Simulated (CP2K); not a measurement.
## Core excitations of water hexamer

Aim: the absorption lines of gas-phase water hexamer (O K edge), atom by atom, and how they depend on functional, basis and the core-level correction.

Program: CP2K 2026.2. Level of theory: linear-response TDDFT with core-valence separation, all-electron GAPW. Results are calculated unless marked as measured.

**1. Set-up**

Bond lengths: O1–H7 0.973 Å, O1–H8 0.992 Å, O2–H9 0.992 Å, O2–H10 0.973 Å, O3–H11 0.992 Å, O3–H12 0.973 Å, O4–H13 0.992 Å, O4–H14 0.973 Å, O5–H15 0.992 Å, O5–H16 0.973 Å, O6–H17 0.973 Å, O6–H18 0.992 Å. Angles: H7–O1–H8 98.8°, H9–O2–H10 99.1°, H11–O3–H12 99.1°, H13–O4–H14 98.8°, H15–O5–H16 99.1°, H17–O6–H18 99.1°.

**2. Relaxing the start structure**

The start structure is a rough guess, built from the bonding pattern.

File run.inp:

```
&GLOBAL
  PROJECT mol
  RUN_TYPE GEO_OPT
  PRINT_LEVEL LOW
  PREFERRED_DIAG_LIBRARY SCALAPACK
&END GLOBAL
&MOTION
  &GEO_OPT
    OPTIMIZER BFGS
    MAX_ITER 160
    MAX_FORCE 1.0E-3
    RMS_FORCE 6.0E-4
    MAX_DR 2.0E-2
    RMS_DR 1.0E-2
  &END GEO_OPT
&END MOTION
&FORCE_EVAL
  &DFT
    BASIS_SET_FILE_NAME BASIS_MOLOPT_UZH
    POTENTIAL_FILE_NAME POTENTIAL_UZH
    CHARGE 0
    &MGRID
      CUTOFF 320
      REL_CUTOFF 40
    &END MGRID
    &SCF
      EPS_SCF 1.0E-6
      MAX_SCF 60
    &END SCF
    &XC
      &XC_FUNCTIONAL PBE
      &END XC_FUNCTIONAL
    &END XC
  &END DFT
  &SUBSYS
    &CELL
      ABC 13 13 13
      PERIODIC XYZ
    &END CELL
    &TOPOLOGY
      &CENTER_COORDINATES
      &END CENTER_COORDINATES
    &END TOPOLOGY
    &COORD
      O     0.595000    0.970400    2.314500
      O    -1.834900   -1.861500   -0.264600
      O     2.295800    1.250600    0.259200
      O    -1.116300   -0.279600   -2.308300
      O     1.282800    0.928800   -2.211700
      O    -1.226200   -1.003900    2.211100
      H     0.737000    1.888100    2.605000
      H     1.238500    0.948500    1.559300
      H    -1.653000   -1.450000    0.619700
      H    -1.955000   -2.785000    0.016300
      H     1.842700    1.198700   -0.621900
      H     3.214400    1.115800   -0.031200
      H    -1.265400   -0.912900   -1.559000
      H    -2.040200   -0.161000   -2.589700
      H     0.399100    0.479200   -2.169400
      H     1.363500    1.018600   -3.176800
      H    -1.326200   -1.067800    3.176400
      H    -0.551700   -0.277000    2.171200
    &END COORD
    &KIND O
      BASIS_SET TZV2P-MOLOPT-PBE-GTH-q6
      POTENTIAL GTH-PBE-q6
    &END KIND
    &KIND H
      BASIS_SET TZV2P-MOLOPT-PBE-GTH-q1
      POTENTIAL GTH-PBE-q1
    &END KIND
  &END SUBSYS
&END FORCE_EVAL
```

Command:

```bash
> OMP_NUM_THREADS=2 cp2k.psmp -i run.inp -o run.out
```

Numbers of over 12 decimals in the logs are rounded to 6 here.

The log of the run:

```text
 [... set-up and first SCF ...]
    13 DIIS/Diag.  0.65E-06    1.6     0.00000045      -103.3855617208 -4.02E-12
  *** SCF run converged in    13 steps ***
  Electronic density on regular grids:        -47.9999999473        0.0000000527
  Core density on regular grids:               47.9999999984       -0.0000000016
  Total charge density on r-space grids:        0.0000000511
  Total charge density g-space grids:           0.0000000511
  Overlap energy of the core charge distribution:               1.78166e-07
[...]
Total charge density on r-space grids:        0.0000003466
  Total charge density g-space grids:           0.0000003466
  Overlap energy of the core charge distribution:               1.74401e-07
  Self energy of the core charge distribution:               -266.125642
  Core Hamiltonian energy:                                     77.499137
  Hartree energy:                                             110.631524
  Exchange-correlation energy:                                -25.406815
  Total energy:                                              -103.401796
 ENERGY| Total FORCE_EVAL ( QS ) energy [hartree]           -103.401796
```

Run time: 10 min. Hardware: 2 threads of Arm Neoverse V1, shared host; peak memory 1.2 GiB; 18 min of CPU time.

The optimisation converged. Bond lengths (Å): O–H 0.969 to 1.004.

**3. O K edge, PBEh(45%), aug-cc-pVDZ**

These atoms are excited: O1 (bonded to 2 H, gives 1 H bond, takes 1), O2 (bonded to 2 H, gives 1 H bond, takes 1), O3 (bonded to 2 H, gives 1 H bond, takes 1) and O4 (bonded to 2 H, gives 1 H bond, takes 1).

File run.inp:

```
&GLOBAL
  PROJECT mol
  RUN_TYPE ENERGY
  PRINT_LEVEL LOW
  PREFERRED_DIAG_LIBRARY SCALAPACK
&END GLOBAL
&FORCE_EVAL
  &DFT
    BASIS_SET_FILE_NAME EMSL_BASIS_SETS
    POTENTIAL_FILE_NAME POTENTIAL
    AUTO_BASIS RI_XAS MEDIUM
    CHARGE 0
    &MGRID
      CUTOFF 300
      REL_CUTOFF 50
      NGRIDS 5
    &END MGRID
    &QS
      METHOD GAPW
    &END QS
    &POISSON
      PERIODIC NONE
      PSOLVER WAVELET
    &END POISSON
    &SCF
      SCF_GUESS ATOMIC
      EPS_SCF 1.0E-07
      MAX_SCF 60
    &END SCF
    &XC
      &XC_FUNCTIONAL
        &HYB_GGA_XC_PBEH
          _BETA 0.45
        &END HYB_GGA_XC_PBEH
      &END XC_FUNCTIONAL
      &HF
        FRACTION 0.45
        &MEMORY
          MAX_MEMORY 4800
        &END MEMORY
      &END HF
    &END XC
    &XAS_TDP
      &DONOR_STATES
        DEFINE_EXCITED BY_INDEX
        ATOM_LIST 1 2 3 4
        STATE_TYPES 1s 1s 1s 1s
        N_SEARCH 6
        LOCALIZE
      &END DONOR_STATES
      TAMM_DANCOFF T
      N_EXCITED 24
      GRID O 150 200
      &KERNEL
        RI_REGION 3
        &XC_FUNCTIONAL
          &HYB_GGA_XC_PBEH
            _BETA 0.45
          &END HYB_GGA_XC_PBEH
        &END XC_FUNCTIONAL
        &EXACT_EXCHANGE
          FRACTION 0.45
        &END EXACT_EXCHANGE
      &END KERNEL
    &END XAS_TDP
    &LOCALIZE
    &END LOCALIZE
  &END DFT
  &SUBSYS
    &CELL
      ABC 15 15 15
      PERIODIC NONE
    &END CELL
    &TOPOLOGY
      &CENTER_COORDINATES
      &END CENTER_COORDINATES
    &END TOPOLOGY
    &COORD
      O     0.661891    0.963521    2.342792
      O    -1.872406   -1.842879   -0.177564
      O     2.278554    1.315842    0.182773
      O    -1.151394   -0.398414   -2.345173
      O     1.191738    0.954370   -2.254034
      O    -1.245616   -0.851684    2.254730
      H     0.325061    1.859775    2.498840
      H     1.249449    1.058334    1.534131
      H    -1.640251   -1.506975    0.736455
      H    -1.567384   -2.763788   -0.190642
      H     1.907279    1.188395   -0.736226
      H     3.081988    0.772870    0.205202
      H    -1.378729   -0.938063   -1.530704
      H    -1.921771    0.176978   -2.476450
      H     0.331002    0.444884   -2.313894
      H     1.541718    1.018961   -3.155151
      H    -1.284740   -1.277533    3.124224
      H    -0.506389   -0.174594    2.300691
    &END COORD
    &KIND O
      BASIS_SET aug-cc-pVDZ
      POTENTIAL ALL
    &END KIND
    &KIND H
      BASIS_SET aug-cc-pVDZ
      POTENTIAL ALL
    &END KIND
  &END SUBSYS
&END FORCE_EVAL
```

The log of the run:

```text
[banner, memory and clock lines left out]
 [... set-up lines ...]
 [... banner ...]
 TOTAL NUMBERS AND MAXIMUM NUMBERS
  Total number of            - Atomic kinds:                                   2
                             - Atoms:                                         18
                             - Shell sets:                                   108
                             - Shells:                                       114
                             - Primitive Cartesian functions:                186
                             - Cartesian basis functions:                    258
                             - Spherical basis functions:                    246
  Maximum angular momentum of the orbital basis functions:                     2
 SCF PARAMETERS         Density guess:                                    ATOMIC
                        max_scf:                                              60
                        max_scf_history:                                       0
                        max_diis:                                              4
                        eps_scf:                                        1.00E-07
                        eps_scf_history:                                0.00E+00
                        eps_diis:                                       1.00E-01
                        eps_eigval:                                     1.00E-05
                        level_shift [a.u.]:                             0.000000
                        Mixing method:                           DIRECT_P_MIXING
                        No outer SCF
 Extrapolation method: initial_guess
 Number of electrons:                                                         60
 Number of occupied orbitals:                                                 30
 Number of molecular orbitals:                                                30
 Number of orbital functions:                                                246
 Number of independent orbital functions:                                    246
 SCF WAVEFUNCTION OPTIMIZATION
  Step     Update method      Time    Convergence         Total energy    Change
     1 P_Mix/Diag. 0.40E+00   28.3     0.40951528      -458.1459316060 -4.58E+02
     2 P_Mix/Diag. 0.40E+00    6.7     0.25091832      -458.0302222439  1.16E-01
     3 P_Mix/Diag. 0.40E+00    6.6     0.15450966      -458.0500963317 -1.99E-02
     4 P_Mix/Diag. 0.40E+00    6.5     0.09532559      -458.1013851582 -5.13E-02
     5 DIIS/Diag.  0.50E-02    6.5     0.06116074      -458.1469439092 -4.56E-02
     6 DIIS/Diag.  0.18E-02    6.4     0.00173951      -458.2373768076 -9.04E-02
     7 DIIS/Diag.  0.48E-02    6.4     0.00279267      -458.2372942891  8.25E-05
     8 DIIS/Diag.  0.17E-03    6.4     0.00021177      -458.2373928782 -9.86E-05
     9 DIIS/Diag.  0.16E-03    6.5     0.00008573      -458.2373929527 -7.45E-08
    10 DIIS/Diag.  0.10E-04    6.4     0.00000427      -458.2373930208 -6.81E-08
    11 DIIS/Diag.  0.62E-05    6.5     0.00000299      -458.2373930211 -2.80E-10
    12 DIIS/Diag.  0.37E-05    6.5     0.00000128      -458.2373930211 -4.13E-11
    13 DIIS/Diag.  0.19E-05    6.4     0.00000056      -458.2373930211 -5.06E-12
    14 DIIS/Diag.  0.11E-06    6.5     0.00000006      -458.2373930211 -2.61E-12
  *** SCF run converged in    14 steps ***
  Electronic density on regular grids:        -48.7667138593       11.2332861407
  Core density on regular grids:               60.0000000000       -0.0000000000
  Hard and soft densities (Lebedev):         -226.1013726209     -214.8680844921
  Total Rho_soft + Rho1_hard - Rho1_soft      -60.0000019882
  Total charge density (r-space):              -0.0000019882
  Total Rho_soft + Rho0_soft (g-space):        -0.0000021362
  Overlap energy of the core charge distribution:               2.92015e-07
  Self energy of the core charge distribution:               -454.386409
  Core Hamiltonian energy:                                    -32.626196
  Hartree energy:                                             132.416189
  Exchange-correlation energy:                                -15.242552
  Hartree-Fock Exchange energy:                               -24.093672
  GAPW| Exc from hard and soft atomic rho1:                   -16.171413
  GAPW| local Eh = 1 center integrals:                        -48.133341
  Total energy:                                              -458.237393
  !===========================================================================!
  !                              XAS TDP                                      !
  !    Starting TDDFPT driven X-rays absorption spectroscopy calculations     !
  !===========================================================================!
  # Create and initialize the XAS_TDP environment
 LOCALIZE| The spread relative to a set of orbitals is computed
 LOCALIZE| Orbitals to be localized: Those with index between          1 and        6
 LOCALIZE| Spread defined by the Berry phase operator
 LOCALIZE| Optimal unitary transformation generated by Jacobi algorithm
  XAS_TDP| Reference calculation: Restricted Closed-Shell Kohn-Sham
  XAS_TDP| Tamm-Dancoff Approximation (TDA): On
  XAS_TDP| Transition Dipole Representation: VELOCITY
  XAS_TDP| EPS_PGF_XAS: 1.0E-05 (= EPS_PGF_ORB)
  XAS_TDP| EPS_FILTER: 1.0E-10
  XAS_TDP| Radial Grid(s) Info: Kind,  na,  nr
                                   O, 150, 200
  XAS_TDP| RI Region's Radius:  3.00 Ang
  XAS_TDP| XC Kernel Functional(s) used for the kernel:
 [... set-up lines ...]
  XAS_TDP| Exact Exchange Kernel: Yes
  EXACT_EXCHANGE| Scale: 0.450
  EXACT_EXCHANGE| Potential : Coulomb
  EXACT_EXCHANGE| EPS_SCREENING: 1.0E-08
  XAS_TDP| Overlap matrix occupation:  1.00
  # Localizing core orbitals for better identification
    Spread Functional     sum_in -w_i ln(|z_in|^2)    sum_in w_i(1-|z_in|^2)
                          sum_in w_i(1-|z_in|^2)/n
    Initial Spread (Berry) :                 0.3389826714        0.3388241533
                                             0.0564706922
    Localization by iterative Jacobi rotation
    Localization  for spin   1 converged in      2 iterations
    Spread Functional     sum_in -w_i ln(|z_in|^2)    sum_in w_i(1-|z_in|^2)
                          sum_in w_i(1-|z_in|^2)/n
    Total Spread (Berry) :                   0.3209119707        0.3207714559
                                             0.0534619093
  # Diagonalize localized MOs wrt the KS matrix in the subspace of each excited
    atom for better donor state identification.
  # Assign the relevant subset of the    6  lowest energy MOs to excited atoms
                    Associated    Associated        Distance to   MO spread (Ang^2)
  Spin  MO index    atom index     atom kind    MO center (Ang)   -w_i ln(|z_ij|^2)
     1         1             1             O          9.655E-05           1.498E-02
     1         2             3             O          9.908E-05           1.498E-02
     1         3             2             O          9.840E-05           1.498E-02
     1         5             4             O          9.819E-05           1.498E-02
  # Integrating the xc kernel on the atomic grids ...
      Excited atom, natoms in RI_REGION:
                 1                    6
                 2                    6
                 3                    6
                 4                    6
  # Computing the RI 3-center Coulomb integrals ...
  # Computing the RI 3-center Exchange integrals for batch    1(/   2) of 2 atoms of kind: O
  # Start of calculations for donor state of type 1s for atom   2 of kind O
    The following localized MO(s) have been associated with the donor state(s)
    based on the overlap with the components of a minimal STO basis:
                                             Spin   MO index     overlap(sum)
                                                1          3          0.99758
    The next best overlap for spin 1 is 0.00000 for MO with index    1
    Mulliken population analysis retricted to the associated MO(s) yields:
                                                  Spin  MO index     charge
                                                     1         3      0.998
    Calculations done:
    First singlet XAS excitation energy (eV):                529.939724
  # Start of calculations for donor state of type 1s for atom   3 of kind O
    The following localized MO(s) have been associated with the donor state(s)
    based on the overlap with the components of a minimal STO basis:
                                             Spin   MO index     overlap(sum)
                                                1          2          0.99760
    The next best overlap for spin 1 is 0.00000 for MO with index    1
    Mulliken population analysis retricted to the associated MO(s) yields:
                                                  Spin  MO index     charge
                                                     1         2      0.998
    Calculations done:
    First singlet XAS excitation energy (eV):                529.962491
  # Computing the RI 3-center Exchange integrals for batch    2(/   2) of 2 atoms of kind: O
  # Start of calculations for donor state of type 1s for atom   1 of kind O
    The following localized MO(s) have been associated with the donor state(s)
    based on the overlap with the components of a minimal STO basis:
                                             Spin   MO index     overlap(sum)
                                                1          1          0.99754
    The next best overlap for spin 1 is 0.00000 for MO with index    1
    Mulliken population analysis retricted to the associated MO(s) yields:
                                                  Spin  MO index     charge
                                                     1         1      0.998
    Calculations done:
    First singlet XAS excitation energy (eV):                530.070807
  # Start of calculations for donor state of type 1s for atom   4 of kind O
    The following localized MO(s) have been associated with the donor state(s)
    based on the overlap with the components of a minimal STO basis:
                                             Spin   MO index     overlap(sum)
                                                1          5          0.99755
    The next best overlap for spin 1 is 0.00000 for MO with index    1
    Mulliken population analysis retricted to the associated MO(s) yields:
                                                  Spin  MO index     charge
                                                     1         5      0.998
    Calculations done:
    First singlet XAS excitation energy (eV):                529.987022
  !===========================================================================!
  !     End of TDDFPT driven X-rays absorption spectroscopy calculations      !
  !===========================================================================!
 ENERGY| Total FORCE_EVAL ( QS ) energy [hartree]           -458.237393
```

Wall time 2.2 min (2 threads); peak memory 3 GiB.

246 basis functions. The leading line of an atom is its first one with 35 % of the strongest within 2.5 eV of its lowest line over the strength cut. The first lines with a strength over 0.0015, states within 0.01 eV together:

```csv
atom,energy (eV),states,"strength, one atom"
"O1 (bonded to 2 H, gives 1 H bond, takes 1)",530.07,1,0.0138
,531.56,1,0.0082
,531.86,1,0.0043
,532.20,1,0.0028
,532.92,1,0.0066
,532.98,1,0.0030
,533.29,1,0.0032
"O2 (bonded to 2 H, gives 1 H bond, takes 1)",529.94,1,0.0141
,531.51,1,0.0072
,531.78,1,0.0047
,532.11,1,0.0025
,532.80,1,0.0070
,533.00,1,0.0032
,533.21,1,0.0022
"O3 (bonded to 2 H, gives 1 H bond, takes 1)",529.96,1,0.0139
,531.53,1,0.0076
,531.79,1,0.0049
,532.14,1,0.0025
,532.83,1,0.0068
,533.04,1,0.0030
,533.23,1,0.0019
"O4 (bonded to 2 H, gives 1 H bond, takes 1)",529.99,1,0.0134
,531.45,1,0.0080
,531.72,1,0.0043
,532.08,1,0.0027
,532.80,1,0.0062
,532.85,1,0.0035
,533.19,1,0.0028
```

On this uncorrected scale the thresholds (GW2X ionisation energy less its shift, from the run below) lie at O1 533.0, O2 532.9, O3 532.9 and O4 532.9 eV; lines above them are discretised continuum.

Broadened with Gaussians of full width 0.5 eV, alike atoms added (oscillator strength per eV; rows of zeros left out):

```csv
E (eV),sum,O1,O2,O3
529.50,0.008,0.001,0.003,0.002
529.75,0.055,0.008,0.018,0.016
530.00,0.100,0.024,0.025,0.026
530.25,0.049,0.018,0.009,0.010
530.50,0.007,0.003,0.001,0.001
531.00,0.004,0.000,0.001,0.001
531.25,0.029,0.005,0.007,0.006
531.50,0.071,0.017,0.017,0.018
531.75,0.068,0.018,0.017,0.018
532.00,0.042,0.012,0.010,0.011
532.25,0.023,0.007,0.005,0.006
532.50,0.027,0.005,0.008,0.007
532.75,0.069,0.014,0.019,0.018
533.00,0.076,0.020,0.019,0.020
533.25,0.044,0.013,0.010,0.011
533.50,0.048,0.012,0.011,0.010
533.75,0.080,0.021,0.017,0.018
534.00,0.057,0.018,0.012,0.014
534.25,0.056,0.012,0.017,0.016
534.50,0.123,0.025,0.036,0.035
534.75,0.119,0.029,0.030,0.031
535.00,0.066,0.018,0.015,0.016
535.25,0.035,0.011,0.008,0.008
535.50,0.034,0.007,0.009,0.009
535.75,0.070,0.014,0.018,0.018
536.00,0.081,0.021,0.019,0.020
```

[end of part 1 of 2]

[Banner, clock and machine lines of the logs are left out without a mark of their own.]

[Logs are printed without paths, hosts, clocks, repeated set-up lines and the standing remarks that a program may print on its own settings, such as how far it seeks lower states.]

[Hosts, paths, dates, database ids (printed as entryN), source tags and the programs' standing remarks are cut or masked in the printed files.]
